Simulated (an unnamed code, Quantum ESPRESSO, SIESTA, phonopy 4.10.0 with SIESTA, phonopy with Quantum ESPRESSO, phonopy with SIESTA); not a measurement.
# Ba3Zn (Fm-3m): modes at Γ in several programs, part 2 of 2

Is this structure of Ba3Zn (Fm-3m) stable at the zone centre, and do the programs agree?

Quantum ESPRESSO 7.5; DFT PBE, plane waves, GBRV ultrasoft pseudopotentials (first level; the others are named where they enter).

So far. Step 2 (A first look): No gap opens on this mesh, so smearing is kept; the start stands at -0.94 GPa. Step 5 (Force constants by phonopy, Quantum ESPRESSO PBE (own …): The lowest optical mode at Γ lies at 22 cm⁻¹.

The structure was built from a prototype and need not be the compound's stable phase.

## 7. Displaced cells, SIESTA PBE TZP

Strictly confined atomic orbitals (TZP) keep the basis small; forces then carry an error of the basis and a ripple from the real-space grid.

This step: DFT PBE, numerical atomic orbitals (TZP), PseudoDojo norm-conserving pseudopotentials converted to PSML (SIESTA 5.4.2).

The input, forces.py:

```python
import os
import numpy as np
from ase.io import read, write
from ase.units import Rydberg
from ase.calculators.siesta import Siesta
from ase.calculators.siesta.parameters import Species
from glob import glob

def calculator(label):
    return Siesta(label='siesta', directory=label, command='mpirun -n 4 siesta < PREFIX.fdf > PREFIX.out', xc='PBE', basis_set='TZP',
                  energy_shift=0.02 * Rydberg, mesh_cutoff=800 * Rydberg, spin='non-polarized', pseudo_path=os.path.abspath('pseudo'), symlink_pseudos=True,
                  species=[Species(symbol=e, basis_set='TZP', pseudopotential=e + '.psml') for e in ['Zn', 'Ba']],
                  fdf_arguments={'kgrid.MonkhorstPack': ['8 0 0 0.0', '0 8 0 0.0', '0 0 8 0.0'], 'SCF.DM.Tolerance': 1e-6, 'MaxSCFIterations': 200, 'SCF.MustConverge': True,
                                 'ElectronicTemperature': '0.1 eV', 'SCF.Mixer.Weight': 0.2, 'SCF.Mixer.History': 8, 'Diag.ParallelOverK': True,
                                 'Grid.CellSampling': ['0.5 0.5 0.0', '0.5 0.0 0.5', '0.0 0.5 0.5']})

forces = []
for name in sorted(glob('POSCAR-*')):
    atoms = read(name, format='vasp')
    atoms.calc = calculator(name.replace('POSCAR', 'disp'))
    forces.append(atoms.get_forces())
    print(name, 'energy', round(atoms.get_potential_energy(), 6), 'eV  largest force', round(float(abs(forces[-1]).max()), 5), 'eV/A', flush=True)
np.save('forces.npy', np.array(forces))
```

The input, POSCAR:

```
Zn Ba
 1.0000000000000000
    -4.4300888000000018    0.0000000000000000    4.4300888000000027
     0.0000000000000000    4.4300888000000018    4.4300888000000027
    -4.4300888000000018    4.4300888000000018    0.0000000000000000
 Zn  Ba 
   1   3
Direct
  0.0000000000000000  0.0000000000000000 -0.0000000000000000
  0.5000000000000000  0.5000000000000000  0.5000000000000000
  0.7500000000000000  0.7500000000000000  0.7500000000000000
  0.2500000000000000  0.2500000000000000  0.2500000000000000
```

The input, displace.py:

```python
import phonopy
from phonopy.interface.calculator import read_crystal_structure, write_supercells_with_displacements

cell, info = read_crystal_structure('POSCAR', interface_mode='vasp')
ph = phonopy.Phonopy(cell, supercell_matrix=[1, 1, 1], primitive_matrix='P')
ph.generate_displacements(distance=0.02)
write_supercells_with_displacements('vasp', ph.supercell, ph.supercells_with_displacements)
ph.save('phonopy_disp.yaml')
print(len(ph.supercells_with_displacements), 'displaced supercells of', len(ph.supercell), 'atoms')
```

Launch:

```bash
python displace.py
python forces.py
```

The log of the run:

```text
POSCAR-001 energy -7966.297517 eV  largest force 0.03035 eV/A
POSCAR-002 energy -7966.296584 eV  largest force 0.09387 eV/A
POSCAR-003 energy -7966.296481 eV  largest force 0.10021 eV/A
```

Worked out from the results:

```yaml
net_force_left_over_by_displaced_cell: 0.00214, 1.20e-4, 7.90e-4 eV/Å
```

The largest force components lie between 0.030 and 0.10 eV/Å.

## 8. From forces to phonons, SIESTA PBE TZP

The input, phonons.py:

```python
import numpy as np
import phonopy

ph = phonopy.load('phonopy_disp.yaml', produce_fc=False, is_nac=False)
f = np.load('forces.npy')
ph.forces = f - f.mean(axis=1, keepdims=True)
ph.produce_force_constants()
ph.symmetrize_force_constants()
ph.run_qpoints([[0, 0, 0]])
print('THz', np.round(ph.qpoints.frequencies[0], 3))
ph.set_irreps([0, 0, 0], degeneracy_tolerance=0.05)
ph.show_irreps()
```

Launch:

```bash
python phonons.py
```

The log of the run:

```text
THz [0.    0.    0.    2.893 2.893 2.893 4.133 4.133 4.133 4.433 4.433 4.433]

-------------------------------
  Irreducible representations
-------------------------------
q-point: [0. 0. 0.]
Point group: m-3m
Point group at q-point: m-3m

Original rotation matrices:

     1         2         3         4         5         6
 --------  --------  --------  --------  --------  --------
  1  0  0  -1  0  0   1  1  1  -1 -1 -1   0  1  0   0 -1  0
  0  1  0   0 -1  0   0  0 -1   0  0  1   1  0  0  -1  0  0
  0  0  1   0  0 -1  -1  0  0   1  0  0  -1 -1 -1   1  1  1

     7         8         9        10        11        12
 --------  --------  --------  --------  --------  --------
  0  0 -1   0  0  1   0  0  1   0  0 -1  -1  0  0   1  0  0
  1  1  1  -1 -1 -1  -1 -1 -1   1  1  1   0 -1  0   0  1  0
  0 -1  0   0  1  0   1  0  0  -1  0  0   1  1  1  -1 -1 -1

    13        14        15        16        17        18
 --------  --------  --------  --------  --------  --------
 -1 -1 -1   1  1  1   0 -1  0   0  1  0   0  0  1   0  0 -1
  0  0  1   0  0 -1  -1  0  0   1  0  0   0  1  0   0 -1  0
  0  1  0   0 -1  0   0  0 -1   0  0  1  -1 -1 -1   1  1  1

    19        20        21        22        23        24
 --------  --------  --------  --------  --------  --------
 -1  0  0   1  0  0  -1 -1 -1   1  1  1   0 -1  0   0  1  0
  0  0 -1   0  0  1   1  0  0  -1  0  0   1  1  1  -1 -1 -1
  0 -1  0   0  1  0   0  0  1   0  0 -1  -1  0  0   1  0  0

    25        26        27        28        29        30
 --------  --------  --------  --------  --------  --------
  1  0  0  -1  0  0   1  1  1  -1 -1 -1   0  1  0   0 -1  0
 -1 -1 -1   1  1  1   0 -1  0   0  1  0   0  0  1   0  0 -1
  0  1  0   0 -1  0   0  0 -1   0  0  1   1  0  0  -1  0  0

    31        32        33        34        35        36
 --------  --------  --------  --------  --------  --------
  0  0 -1   0  0  1  -1 -1 -1   1  1  1   0 -1  0   0  1  0
[...]
37        38        39        40        41        42
 --------  --------  --------  --------  --------  --------
[...]
43        44        45        46        47        48
 --------  --------  --------  --------  --------  --------
[...]
Transformation matrix:

-0.500  0.000 -0.500
 0.000  0.500  0.500
 0.500  0.500  0.000

Rotation matrices after transformation matrix:

     E         i        C4        S4       C4^2       sgh
 --------  --------  --------  --------  --------  --------
[...]
C4        S4       C4^2       sgh       C2        sgd
 --------  --------  --------  --------  --------  --------
[...]
C4^2       sgh       C2        sgd       C3        S6
 --------  --------  --------  --------  --------  --------
[...]
C2        sgd       C3        S6        C4        S4
 --------  --------  --------  --------  --------  --------
[...]
C3        S6        C2        sgd       C3        S6
 --------  --------  --------  --------  --------  --------
[...]
C4        S4        C3        S6        C4        S4
 --------  --------  --------  --------  --------  --------
[...]
0  1  0   0 -1  0   0  0  1   0  0 -1   0  0  1   0  0 -1
  1  0  0  -1  0  0   1  0  0  -1  0  0   0 -1  0   0  1  0

    C3        S6        C2        sgd       C3        S6
 --------  --------  --------  --------  --------  --------
  0 -1  0   0  1  0  -1  0  0   1  0  0   0 -1  0   0  1  0
  0  0  1   0  0 -1   0  0  1   0  0 -1   0  0 -1   0  0  1
 -1  0  0   1  0  0   0  1  0   0 -1  0   1  0  0  -1  0  0

    C2        sgd       C3        S6        C4        S4
 --------  --------  --------  --------  --------  --------
 -1  0  0   1  0  0   0  1  0   0 -1  0   1  0  0  -1  0  0
  0  0 -1   0  0  1   0  0 -1   0  0  1   0  0 -1   0  0  1
  0 -1  0   0  1  0  -1  0  0   1  0  0   0  1  0   0 -1  0

Character table:

  1 (  -0.000): T1u
    ( 3,   0.0) ( 3, 180.0) ( 1,   0.0) ( 1, 180.0) ( 1, 180.0) ( 1,   0.0)
    ( 1,   0.0) ( 1, 180.0) ( 1, 180.0) ( 1,   0.0) ( 1, 180.0) ( 1,   0.0)
    ( 1, 180.0) ( 1,   0.0) ( 1, 180.0) ( 1,   0.0) ( 0,   0.0) ( 0,   0.0)
    ( 1, 180.0) ( 1,   0.0) ( 0,   0.0) ( 0,   0.0) ( 1,   0.0) ( 1, 180.0)
    ( 0,   0.0) ( 0,   0.0) ( 1, 180.0) ( 1,   0.0) ( 0,   0.0) ( 0,   0.0)
    ( 1,   0.0) ( 1, 180.0) ( 0,   0.0) ( 0,   0.0) ( 1,   0.0) ( 1, 180.0)
    ( 0,   0.0) ( 0,   0.0) ( 1, 180.0) ( 1,   0.0) ( 0,   0.0) ( 0,   0.0)
    ( 1, 180.0) ( 1,   0.0) ( 0,   0.0) ( 0,   0.0) ( 1,   0.0) ( 1, 180.0)

  4 (   2.893): T1u
    ( 3,   0.0) ( 3, 180.0) ( 1,   0.0) ( 1, 180.0) ( 1, 180.0) ( 1,   0.0)
    ( 1,   0.0) ( 1, 180.0) ( 1, 180.0) ( 1,   0.0) ( 1, 180.0) ( 1,   0.0)
    ( 1, 180.0) ( 1,   0.0) ( 1, 180.0) ( 1,   0.0) ( 0,   0.0) ( 0,   0.0)
    ( 1, 180.0) ( 1,   0.0) ( 0,   0.0) ( 0,   0.0) ( 1,   0.0) ( 1, 180.0)
    ( 0,   0.0) ( 0,   0.0) ( 1, 180.0) ( 1,   0.0) ( 0,   0.0) ( 0,   0.0)
    ( 1,   0.0) ( 1, 180.0) ( 0,   0.0) ( 0,   0.0) ( 1,   0.0) ( 1, 180.0)
    ( 0,   0.0) ( 0,   0.0) ( 1, 180.0) ( 1,   0.0) ( 0,   0.0) ( 0,   0.0)
    ( 1, 180.0) ( 1,   0.0) ( 0,   0.0) ( 0,   0.0) ( 1,   0.0) ( 1, 180.0)

  7 (   4.133): T2g
[...]
10 (   4.433): T1u
    ( 3,   0.0) ( 3, 180.0) ( 1,   0.0) ( 1, 180.0) ( 1, 180.0) ( 1,   0.0)
    ( 1,   0.0) ( 1, 180.0) ( 1, 180.0) ( 1,   0.0) ( 1, 180.0) ( 1,   0.0)
    ( 1, 180.0) ( 1,   0.0) ( 1, 180.0) ( 1,   0.0) ( 0,   0.0) ( 0,   0.0)
    ( 1, 180.0) ( 1,   0.0) ( 0,   0.0) ( 0,   0.0) ( 1,   0.0) ( 1, 180.0)
    ( 0,   0.0) ( 0,   0.0) ( 1, 180.0) ( 1,   0.0) ( 0,   0.0) ( 0,   0.0)
    ( 1,   0.0) ( 1, 180.0) ( 0,   0.0) ( 0,   0.0) ( 1,   0.0) ( 1, 180.0)
    ( 0,   0.0) ( 0,   0.0) ( 1, 180.0) ( 1,   0.0) ( 0,   0.0) ( 0,   0.0)
    ( 1, 180.0) ( 1,   0.0) ( 0,   0.0) ( 0,   0.0) ( 1,   0.0) ( 1, 180.0)
```

Numbers from this step:

```yaml
highest_optical_zone_centre_mode_no_lo_to_term: 147.9 cm⁻¹
lowest_optical_zone_centre_mode: 96.51 cm⁻¹
```

No LO-TO term; unit eigenvectors of the mass-weighted matrix. Modes at Γ, with each element's share of the kinetic energy:

```tsv
mode	frequency (cm⁻¹)	symmetry	Zn %	Ba %
1	0.0	T1u	14	86
2	0.0	T1u	14	86
3	0.0	T1u	14	86
4	96.5	T1u	79	21
5	96.5	T1u	79	21
6	96.5	T1u	79	21
7	137.9	T2g	0	100
8	137.9	T2g	0	100
9	137.9	T2g	0	100
10	147.9	T1u	7	93
11	147.9	T1u	7	93
12	147.9	T1u	7	93
```

Displacements in mode 4 (96.5 cm⁻¹), the largest set to 1:
```
Zn1 -0.28 -0.34  1.00
Ba2  0.10  0.12 -0.34
Ba3  0.02  0.02 -0.07
Ba4  0.02  0.02 -0.07
```

Displacements in mode 12 (147.9 cm⁻¹), the largest set to 1:
```
Zn1  0.02  0.27  0.54
Ba2  0.03  0.50  1.00
Ba3 -0.02 -0.31 -0.63
Ba4 -0.02 -0.31 -0.63
```

The highest optical mode goes from 69 cm⁻¹ in the first level to 148 cm⁻¹ in the same cell.

## 9. Side by side: Quantum ESPRESSO PBE GBRV ultrasoft 45 (own cell) and SIESTA PBE TZP

Both runs label their modes, so like is set beside like.

The SIESTA run has an energy shift of 0.02 Ry.

Numbers from this step:

* root-mean-square difference: 74.64 cm⁻¹
* largest difference: 78.8 cm⁻¹

Optical modes, paired by symmetry label. Frequencies side by side, by row:

```tsv
q (reciprocal lattice)	mode	Quantum ESPRESSO PBE GBRV ultrasoft 45 (own cell) (cm⁻¹)	SIESTA PBE TZP (cm⁻¹)
0 0 0	4	22.14	96.51
0 0 0	5	22.14	96.51
0 0 0	6	22.14	96.51
0 0 0	7	67.36	137.9
0 0 0	8	67.36	137.9
0 0 0	9	67.36	137.9
0 0 0	10	69.07	147.9
0 0 0	11	69.07	147.9
0 0 0	12	69.07	147.9
```

The largest difference on the solved modes is 78.8 cm⁻¹, 114 % of the first level's highest frequency, on a mode that goes from 69 to 148 cm⁻¹. With one functional a miss of this size is no scatter between programs: it points to the atomic-orbital basis or the pseudopotentials of the second run.

## 10. All levels side by side

Results are set side by side.

Optical modes at the zone centre, no LO-TO term. Levels:

```tsv
level	volume (Å³/atom)	highest (cm⁻¹)	median (cm⁻¹)	lowest optical (cm⁻¹)	imaginary modes
Quantum ESPRESSO PBE GBRV ultrasoft 45 (own cell)	43.47	69.1	67.4	22.1	0
SIESTA PBE TZP	43.47	147.9	137.9	96.5	0
```

The highest mode spans 69.1 to 147.9 cm⁻¹ over the rows.

## 11. Results

- space group after relaxation: Fm-3m
- highest and lowest optical mode, Quantum ESPRESSO PBE GBRV ultrasoft 45 (own cell): 69 and 22 cm⁻¹
- highest and lowest optical mode, SIESTA PBE TZP: 148 and 96 cm⁻¹
- highest optical zone-centre mode (no LO-TO term) (first level): 69.1 cm⁻¹

With Quantum ESPRESSO PBE the optical modes of Ba3Zn at the zone centre run from 22 to 69 cm⁻¹, so it is stable at Γ. In the first level's cell, SIESTA PBE TZP misses Quantum ESPRESSO PBE GBRV ultrasoft 45 by 108 % of its highest frequency (root mean square). No phonons were obtained from SIESTA PBE DZP. No row of the table has an imaginary mode at the zone centre; other wavevectors were not solved. These are harmonic frequencies at zero temperature: anharmonic shifts and linewidths and thermal expansion are left out. Spin-orbit coupling is left out, which can matter for the heavy elements here. In a metal the frequencies hang on the k mesh and the smearing, most of all near Kohn anomalies. The structure is a hypothetical one, built on a prototype. The electrons are smeared by 0.1 eV in the forces, which acts like an electron temperature; in a metal or semimetal, modes can move by several per cent with it and with the k mesh.

[Host names and launcher messages were left out of these logs when they were recorded.]

[Logs are printed without paths, hosts, clocks, repeated set-up lines and the standing remarks that a program may print on its own settings, such as how far it seeks lower states.]

[Hosts, paths, dates, database ids (printed as entryN), source tags and the programs' standing remarks are cut or masked in the printed files.]
